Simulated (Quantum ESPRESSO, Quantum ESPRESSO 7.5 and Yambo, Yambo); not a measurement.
**Excitons of BiTeBr (1T monolayer (Janus)): kernels and approximations**

Aim: the absorption spectrum of BiTeBr (1T monolayer (Janus)) with electron-hole interaction, and what each part of the kernel does.

Program: Quantum ESPRESSO 7.5 and Yambo 5.3.0. Level of theory: PBE and many-body steps on it, plane waves. Results are calculated unless marked as measured.

**1. Set-up**

The cell holds 3 atoms: 1 Bi, 1 Te and 1 Br. Cell: a = 4.349 Å, b = 4.349 Å, c = 16.000 Å, α = 90.0°, β = 90.0°, γ = 120.0°. Vacuum lies along c.

Structure file:

```cif
data_structure
_symmetry_space_group_name_H-M 'P 1'
_symmetry_Int_Tables_number 1
_cell_length_a 4.3493
_cell_length_b 4.3493
_cell_length_c 16.0000
_cell_angle_alpha 90.000
_cell_angle_beta 90.000
_cell_angle_gamma 120.000
_cell_volume 262.11
loop_
_atom_site_label
_atom_site_type_symbol
_atom_site_fract_x
_atom_site_fract_y
_atom_site_fract_z
_atom_site_occupancy
Bi1 Bi 0.00000 0.00000 0.50142 1
Te2 Te 0.33333 0.66667 0.61076 1
Br3 Br 0.66667 0.33333 0.38782 1
```

The structure was relaxed with PBE. The runs that relaxed it are not among those shown.

**2. Empty states on the mesh, 6×6×1 mesh, 212 bands**

This step: Quantum ESPRESSO 7.5; DFT, PBE with spin-orbit coupling, plane waves, norm-conserving pseudopotentials.

The sums over transitions need many empty states on a uniform mesh; this step solves for them.

The input, pw.in:

```
&control
  calculation = 'nscf'
  prefix = 'x'
  outdir = 'o'
  pseudo_dir = 'pseudo'
/
&system
  ibrav = 0
  nat = 3
  ntyp = 3
  ecutwfc = 88.0
  nbnd = 212
  force_symmorphic = .true.
  noncolin = .true.
  lspinorb = .true.
/
&electrons
  conv_thr = 1e-9
  electron_maxstep = 80
  diago_full_acc = .true.
  diago_thr_init = 5e-6
/
ATOMIC_SPECIES
  Bi 208.98 Bi.upf
  Te 127.6 Te.upf
  Br 79.904 Br.upf
CELL_PARAMETERS angstrom
  4.3492585211 0.0000000002 0.0000000000
  -2.1746292607 3.7665683668 0.0000000000
  0.0000000000 0.0000000000 16.0000000000
ATOMIC_POSITIONS crystal
  Bi 0.0000000000 0.0000000000 0.5014237294
  Te 0.3333333333 0.6666666667 0.6107572703
  Br 0.6666666667 0.3333333333 0.3878190003
K_POINTS automatic
  6 6 1 0 0 0
```

Started as:

```console
$ OMP_NUM_THREADS=1 mpirun -n 16 pw.x -nk 4 -in pw.in > pw.out
```

The log of the run:

```text
Program PWSCF v.7.5 starts

     This program is part of the open-source Quantum ESPRESSO suite
     for quantum simulation of materials; please cite
         "P. Giannozzi et al., J. Phys.:Condens. Matter 21 395502 (2009);
         "P. Giannozzi et al., J. Phys.:Condens. Matter 29 465901 (2017);
         "P. Giannozzi et al., J. Chem. Phys. 152 154105 (2020);
     in publications or presentations arising from this work. More details at

     Atomic positions and unit cell read from directory:
     o/x.save/

     Message from routine setup:
[...]
5.9528   5.9854   6.3986   6.4144   7.3220   7.3721   7.6784   7.6879
     [... 15 further rows ...]
    24.6106  24.6206  24.7332  24.7630  25.0349  25.0813  25.1246  25.1386
    25.2814  25.2860  25.4321  25.4339

          k = 0.0000-0.5774 0.0000 ( 24662 PWs)   bands (ev):

     [... further k-points ...]

     highest occupied, lowest unoccupied level (ev):    -0.5470    0.3159

     XML data file, pseudopotentials, collected wavefunctions

=------------------------------------------------------------------------------=
   JOB DONE.
=------------------------------------------------------------------------------=
```

Wall time 1.8 min (16 MPI ranks of Arm Neoverse V1, shared host); peak memory 4.8 GiB; 29 min of CPU time.

Numbers from this step:

- gap: 0.8630 eV
- k of the valence top: 0, 0, 0
- k of the conduction bottom: 0, 0, 0
- least direct gap: 0.8630 eV
- k points computed: 7
- lowest point of the top converged band, above the valence top: 25.82 eV

On this mesh the gap is 0.863 eV.

The density comes from a self-consistent run that is not shown, made with spin-orbit coupling and fully relativistic files.

**3. Conversion and set-up**

This step: Yambo 5.3.0; conversion and set-up on PBE with spin-orbit coupling, plane waves, norm-conserving pseudopotentials.

The states are converted to the many-body program's format and the q mesh is built.

Started as:

```console
$ (cd o/x.save; p2y > p2y.log; mv SAVE ../..); yambo > setup.log
```

The log of the run:

```text
 Yambo, version 5.3.0

 [02] CORE Variables Setup
 =========================

  [02.01] Unit cells
  ==================

  Cell kind             :  HCP
  Atoms in the cell     :  Bi  Te  Br
  number of Bi atoms    :  1
  number of Te atoms    :  1
  number of Br atoms    :  1

  List of atomic masses
  Mass of Bi    :  208.9800
  Mass of Te    :  127.6000
  Mass of Br    :  79.90400

  List of atomic coordinates    : [cc]
  Bi1       :   0.00000   0.00000  15.16086  order 1
  Te1       : -0.59992E-09   4.7452       18.467      order 2
[...]
BZ  Q-points                                      :   36

 K/Q-points units:
 rlu = crystal or reduced units; cc = cartesian coordinates; iku = interal k-units

 Q [1]          [rlu]:  0.000000  0.000000  0.000000
 Q [2]          [rlu]: -0.43438E-17  0.16667       0.0000
 Q [3]          [rlu]: -0.86877E-17  0.33333       0.0000
 Q [4]          [rlu]:  0.13032E-16 -0.50000       0.0000
 Q [5]          [rlu]:  0.166667  0.166667  0.000000
 Q [6]          [rlu]:  0.166667  0.333333  0.000000
 Q [7]          [rlu]:  0.333333  0.333333  0.000000

  [03.01] X indexes
  =================

   [03.01.01] Sigma indexes
   ========================

 [06] Game Over & Game summary
```

**4. Screening and self-energy, 6×6×1 mesh, 212 bands, screening to 74.8 eV**

Now the one-shot GW correction: screening in the RPA, then the self-energy of the levels asked for.

This step: G0W0 on PBE with spin-orbit coupling, plane waves, norm-conserving pseudopotentials.

The input, gw1.in:

```
HF_and_locXC
gw0
dyson
ppa
em1d
rim_cut
rim_w
RandQpts= 3000000
RandGvec= 100 RL
CUTGeo= "slab z"
RandGvecW= 9 RL
EXXRLvcs= 88 Ry
VXCRLvcs= 352 Ry
Chimod= "HARTREE"
% BndsRnXp
 1 | 212 |
%
NGsBlkXp= 5.5 Ry
% LongDrXp
 1 | 1 | 0 |
%
% GbndRnge
 1 | 212 |
%
DysSolver= "n"
ExtendOut
PPAPntXp= 27.21138 eV
% QPkrange
 1 | 1 | 61 | 68 |
%
```

Started as:

```console
$ OMP_NUM_THREADS=4 mpirun -n 4 yambo -F gw1.in -J gw1 -C gw1 > gw1.log
```

The log of the run:

```text
 Yambo, version 5.3.0

 [02] CORE Variables Setup
 =========================

  [... cell, symmetries and grids as in the set-up ...]

  [02.05] Energies & Occupations
  ==============================

  [X] === General ===
  [X] Electronic Temperature                        :  0.000000  0.000000 [eV K]
  [X] Bosonic    Temperature                        :  0.000000  0.000000 [eV K]
  [X] Finite Temperature mode                       : no
  [X] El. density                                   :  0.24417E+24 [cm-3]
[...]
Sc bands terminator                              : no
  Sx RL components                                 :  24691

  QP @ state[ 1 ] K range                          :  1  1
  QP @ state[ 1 ] b range                          :   61   68
  GF energies kind                                 : Perdew, Burke & Ernzerhof(X)+Perdew, Burke & Ernzerhof(C)
  GF WF`s kind                                     : Perdew, Burke & Ernzerhof(X)+Perdew, Burke & Ernzerhof(C)
  Xs energies kind                                 : Perdew, Burke & Ernzerhof(X)+Perdew, Burke & Ernzerhof(C)
  Xs WF`s kind                                     : Perdew, Burke & Ernzerhof(X)+Perdew, Burke & Ernzerhof(C)

 [14] Game Over & Game summary
```

This step gave:

```yaml
g0w0_gap_on_the_points_computed: 1.665 eV
starting_gap_on_the_mesh: 0.8630 eV
k_of_the_valence_top: 0, 0, 0
k_of_the_conduction_bottom: 0, 0, 0
least_direct_g0w0_gap_on_the_computed_points: 1.665 eV
```

The gap on the mesh goes from 0.86 eV to 1.66 eV, a correction of +0.80 eV.

The gap opens by 0.802 eV; the next steps shift the empty bands rigidly by 0.802 eV.

**5. Excitons**

Light makes an electron and a hole together. The Bethe-Salpeter equation adds their screened attraction and their exchange, in a window of bands around the gap.

This step: Bethe-Salpeter equation on PBE with a scissors shift with spin-orbit coupling, plane waves, norm-conserving pseudopotentials.

The input, bse2.in:

```
optics
bss
bse
em1s
dipoles
rim_cut
rim_w
RandQpts= 3000000
RandGvec= 100 RL
CUTGeo= "slab z"
RandGvecW= 9 RL
Chimod= "HARTREE"
BSKmod= "SEX"
BSEmod= "resonant"
BSSmod= "d"
BSENGexx= 30 Ry
BSENGBlk= 5.5 Ry
% BSEQptR
 1 | 1 |
%
% BSEBands
 53 | 70 |
%
% BEnRange
 0 | 7 | eV
%
% BDmRange
 0.1 | 0.1 | eV
%
BEnSteps= 141
% BLongDir
 1 | 0 | 0 |
%
% BndsRnXs
 1 | 132 |
%
NGsBlkXs= 5.5 Ry
% LongDrXs
 1 | 1 | 0 |
%
% KfnQP_E
 0.802 | 1.0 | 1.0 |
%
WRbsWF
```

Started as:

```console
$ OMP_NUM_THREADS=4 mpirun -n 4 yambo -F bse2.in -J bse2 -C bse2 > bse2.log
```

The log of the run:

```text
 Yambo, version 5.3.0

 [02] CORE Variables Setup
 =========================

  [... cell, symmetries and grids as in the set-up ...]

  [02.05] Energies & Occupations
  ==============================

  [X] === General ===
  [X] Electronic Temperature                        :  0.000000  0.000000 [eV K]
  [X] Bosonic    Temperature                        :  0.000000  0.000000 [eV K]
  [X] Finite Temperature mode                       : no
  [X] El. density                                   :  0.24417E+24 [cm-3]
  [X] Fermi Level                                   : -0.547049 [eV]

  [X] === Gaps and Widths ===
  [X] Conduction Band Min                           :  0.862973 [eV]
  [X] Valence Band Max                              :  0.000000 [eV]
  [X] Filled Bands                                  :   64
  [X] Empty Bands                                   :   65  212
  [X] Direct Gap                                    :  0.862973 [eV]
  [X] Direct Gap localized at k                     :  1
  [X] Indirect Gap                                  :  0.862973 [eV]
  [X] Indirect Gap between kpts                     :  1  1
  [X] Last valence band width                       :  0.612920 [eV]
  [X] 1st conduction band width                     :  1.409987 [eV]

 [03] Transferred momenta grid and indexing
 ==========================================

 [BZ sampling] Q-grid is User defined and/or read from the database

 IBZ Q-points                                      :   7
 BZ  Q-points                                      :   36

 K/Q-points units:
 rlu = crystal or reduced units; cc = cartesian coordinates; iku = interal k-units

 Q [1]          [rlu]:  0.000000  0.000000  0.000000
 Q [2]          [rlu]: -0.43438E-17  0.16667       0.0000
 Q [3]          [rlu]: -0.86877E-17  0.33333       0.0000
 Q [4]          [rlu]:  0.13032E-16 -0.50000       0.0000
 Q [5]          [rlu]:  0.166667  0.166667  0.000000
 Q [6]          [rlu]:  0.166667  0.333333  0.000000
 Q [7]          [rlu]:  0.333333  0.333333  0.000000

  [03.01] X + BSE indexes
  =======================

   [03.01.01] Sigma indexes
   ========================

 [04] Coloumb potential Random Integration (RIM)
 ===============================================

 Performing RIM of v_slab

  [04.01] RIM initialization
  ==========================

  * Diagonal components only detected *

  8 x (sBL volume)        :  0.031164 [a.u.]
  sBZ random points       :  3000000
  Points outside the sBZ  :  24000829
  RL volume               :  0.140237 [a.u.]
  Integrated volume       :  0.140232 [a.u.]

  [04.02] RIM integrals
  =====================

  Gamma point sphere radius             :  0.034545 [a.u.]
  Points outside the sphere             :  2398884
  [Int_sBZ(q=0) 1/q^2]*(Vol_sBZ)^(-1/3) =:  7.450187
                                 should be <:  7.795600

  Summary of Coulomb integrals for non-metallic bands |Q|[au] RIM/Bare

  Q [1] 0.100000E-4 0.955691 * Q [2] 0.147124 0.980417
  Q [5] 0.254826 1.019411 * Q [3] 0.294248 1.020134
  Q [6] 0.389254 1.016611 * Q [4] 0.441372 1.014170
  Q [7] 0.509653 1.011101
  Non-periodic chartesian directions : none
  Optical renormalization            :  30.23562 [au]
  Polarizability dimension           : length

 [05] Coloumb potential CutOffslab
 =================================

 Cut directionsZ
 Slab Cutoff:Z
 Symmetry test passed : yes

 [06] External/Internal QP corrections
 =====================================

 [QP_apply] Action to be applied: USER defined scissor

  [06.01]  QP corrections report
  ==============================

  [K+QP] === General ===
  [K+QP] Electronic Temperature                     :  0.000000  0.000000 [eV K]
  [K+QP] Bosonic    Temperature                     :  0.000000  0.000000 [eV K]
  [K+QP] Finite Temperature mode                    : no
  [K+QP] El. density                                :  0.24417E+24 [cm-3]
  [K+QP] Fermi Level                                :  0.000000 [eV]

  [K+QP] === Gaps and Widths ===
[...]
[WARNING] [r,Vnl^pseudo] included in position and velocity dipoles.

  [WARNING] In case H contains other non local terms, these are neglected

 [08] Static Dielectric Matrix
 =============================

 [WR./bse2//ndb.em1s]------------------------------------------------------------
  Brillouin Zone Q/K grids (IBZ/BZ)                :    7   36    7   36
  RL vectors                                       :  28517 [WF]
  Coulomb cutoff potential                         : slab z
  Electronic Temperature                           :  0.000000 [K]
  Bosonic    Temperature                           :  0.000000 [K]
  Static diel. fun.  energies                      : Perdew, Burke & Ernzerhof(X)+Perdew, Burke & Ernzerhof(C)
  wavefunctions                                    : Perdew, Burke & Ernzerhof(X)+Perdew, Burke & Ernzerhof(C)
  Global Gauge                                     : length
  X matrix size                                    :   461
  X band range                                     :    1  132
  X e/h energy range                               : -1.000000 -1.000000 [eV]
  X Time ordering                                  : T
  X Hxc Kernel                                     : HARTREE
  X Drude frequency                                :  0.000000  0.000000
  X poles                                          :  100.0000 [o/o]
  RL vectors in the sum                            :  28517
  [r,Vnl] included                                 : yes
  Field direction                                  :  0.707107E-5  0.707107E-5   0.00000
  BZ energy Double Grid                            : no
  BZ energy DbGd points                            : 0
  BZ Q point size factor                           : -1.000000
  X Optical Averaged directions                    : none

 [09] Bethe Salpeter Equation driver
 ===================================

 [WARNING] Coulomb cutoff at q=0. Default/Suggested Lkind= bar

  [09.01] Bethe Salpeter Equation @q1
  ===================================

   [09.01.01] Transition pre-analysis @q1
   ======================================

   [09.01.02] Transition Groups build-up @q1
   =========================================

   [BSK] Transition groups (total):  14
   [BSK] Size (resonant):  2592
   [BSK]         (total):  2592
   [BSK] N. of matrices :  1

   [09.01.03] Loading Dipoles @q1
   ==============================

   [09.01.04] Independent Particles properties @q1
   ===============================================

   Optical renormalization       :  30.23562 [a.u.]
   Polarizability dimension      : length

   ==========================================================

   [BSE] Exchange components :   4883
   [BSE] Correlation components :   461  1057

    [09.01.05.01] RIM-W interpolation
    =================================

    [WARNING] RIM-W works only for 2D semiconductors with slab cutoff
    Found compatible q grid: 2D
    q_min[ 1 ]:  0.16667      0.18432E-11   0.0000     [rlu]
     0.166667  0.083333  0.000000 [iku]
    q_min[ 2 ]:  0.43438E-17  0.16667       0.0000     [rlu]
    -0.88498E-11  0.16667       0.0000     [iku]
    G-vectors :   9
    G-vectors loaded:   61
    Number of interpolated frequencies:  1

    Evaluating coefficients q = 0

    [09.01.05.02] RIM-W integrals
    =============================

    8 x (sBL volume)        :  0.031164 [a.u.]
    sBZ random points       :  3000000
    Points outside the sBZ  :  24000829
    RL volume               :  0.140237 [a.u.]
    Integrated volume       :  0.140232 [a.u.]

    [09.01.05.03] RIM integrals
    ===========================

    Comparison between head Wc = W - v averages: < Wc > [au] RIM-W/RIM

     < -Wc [Q = 1] > 0.331858E-1 0.555887E-4 * < -Wc [Q = 2] > 0.005291 0.005148
     < -Wc [Q = 3] > 0.101565E-2 0.997302E-3 * < -Wc [Q = 4] > 0.347686E-3 0.344373E-3
     < -Wc [Q = 5] > 0.001470 0.001439 * < -Wc [Q = 6] > 0.487603E-3 0.482122E-3
     < -Wc [Q = 7] > 0.228384E-3 0.226481E-3

    Comparison between head Wc = W - v averages: < Wc > [au] RIM-W/RIM

     < -Wc [G = 1,G`=0] > 0.331858E-1 0.555887E-4 * < -Wc [G = 2,G`=0] >-0.001540 0.000000
     < -Wc [G = 3,G`=0] >-0.001540 0.000000 * < -Wc [G = 4,G`=0] >-0.215480E-4  0.00000
     < -Wc [G = 5,G`=0] >-0.215753E-4  0.00000 * < -Wc [G = 6,G`=0] > 0.125300E-3  0.00000
     < -Wc [G = 7,G`=0] > 0.125330E-3  0.00000 * < -Wc [G = 8,G`=0] >-0.159002E-4  0.00000
     < -Wc [G = 9,G`=0] >-0.159012E-4  0.00000

    [09.01.05.04] Screened interaction header I/O
    =============================================

    [09.01.05.05] Main kernel loop
    ==============================

    [09.01.05.06] Wave-Function Phases
    ==================================

    [BSE] WF phases found       :  67.72487 [o/o]

   [09.01.06] BSE solver(s) @q1
   ============================

   [09.01.07] Diago Solver @q1
   ===========================

 [12] Game Over & Game summary
```

This step gave:

```yaml
transitions_in_the_window: 2592
direct_gap_of_the_transition_levels: 1.665 eV
lowest_state: 0.9312 eV
first_strong_exciton_over_a_fiftieth_of_the_strongest_listed: 0.9312 eV
binding_of_the_lowest_state_below_the_direct_gap: 0.7338 eV
```

The lowest state lies at 0.931 eV, 0.734 eV under the direct gap.

Lines within 3 meV are set at the lowest of them, and the highest group, which the list may cut short, is left out. Exciton lines, with heights relative to the strongest:

```
position (eV)  lines merged  strength, relative
        0.931             2                 100
        0.943             2                  43
        1.109             1                 0.0
        1.126             2                  78
        1.135             1                 0.9
        1.446             1                 0.0
        1.486             2                  74
        1.549             1                 0.1
        1.554             2                  10
        1.565             2                 2.9
        1.580             1                 0.0
        1.603             2                 0.7
        1.615             1                 0.0
        1.647             2                 9.2
        1.658             1                 0.0
```

The Im polarisability of the sheet has structure finer than the step of the table below, so its rows give means over 0.25 eV, whole bins alone (the curve runs from 0 to 7 eV). Peaks (eV: height): BSE 0.950: 20.9, 1.500: 14.6, 2.350: 20.5, 3.550: 13.8, 4.100: 10.8; no electron-hole interaction 1.650: 18.1, 2.450: 14.1, 3.400: 21.8, 4.300: 13.5, 5.150: 11.7.

Sheet polarisability (bohr); field along x; broadening 0.1 eV; transition window only. Limits: finite bands, cutoff and mesh; exciton not shown settled in the k mesh. Im polarisability of the sheet against photon energy; means over each step:

```
photon energy (eV)    BSE  no electron-hole interaction
              0.25  0.834                         0.252
              0.50   1.68                         0.331
              0.75   6.77                         0.465
              1.00   17.2                         0.739
              1.25   9.87                          1.54
              1.50   12.4                          6.89
              1.75   12.2                          13.4
              2.00   16.6                          5.97
              2.25   19.0                          10.7
              2.50   18.6                          11.2
              2.75   14.1                          12.4
              3.00   11.5                          16.0
              3.25   10.8                          17.9
              3.50   12.4                          17.8
              3.75   8.81                          12.2
              4.00   9.59                          10.6
              4.25   9.77                          12.3
              4.50   7.74                          8.25
              4.75   5.22                          8.30
              5.00   3.35                          10.2
              5.25   1.84                          10.6
              5.50   1.13                          8.87
              5.75  0.623                          7.24
              6.00  0.596                          4.31
              6.25  0.471                          2.70
              6.50  0.420                          1.15
              6.75  0.283                         0.946
```

(Continued in part 2 of 3.)

[Paths, hosts, dates, memory and timing lines, banners, echoed tables and standing remarks are left out of the program output.]

[Logs are printed without paths, hosts, clocks, repeated set-up lines and the standing remarks that a program may print on its own settings, such as how far it seeks lower states.]

[Runs of the session that timed out or met a known fault of the program may be left out.]

[Hosts, paths, dates, database ids (printed as entryN), source tags and the programs' standing remarks are cut or masked in the printed files.]
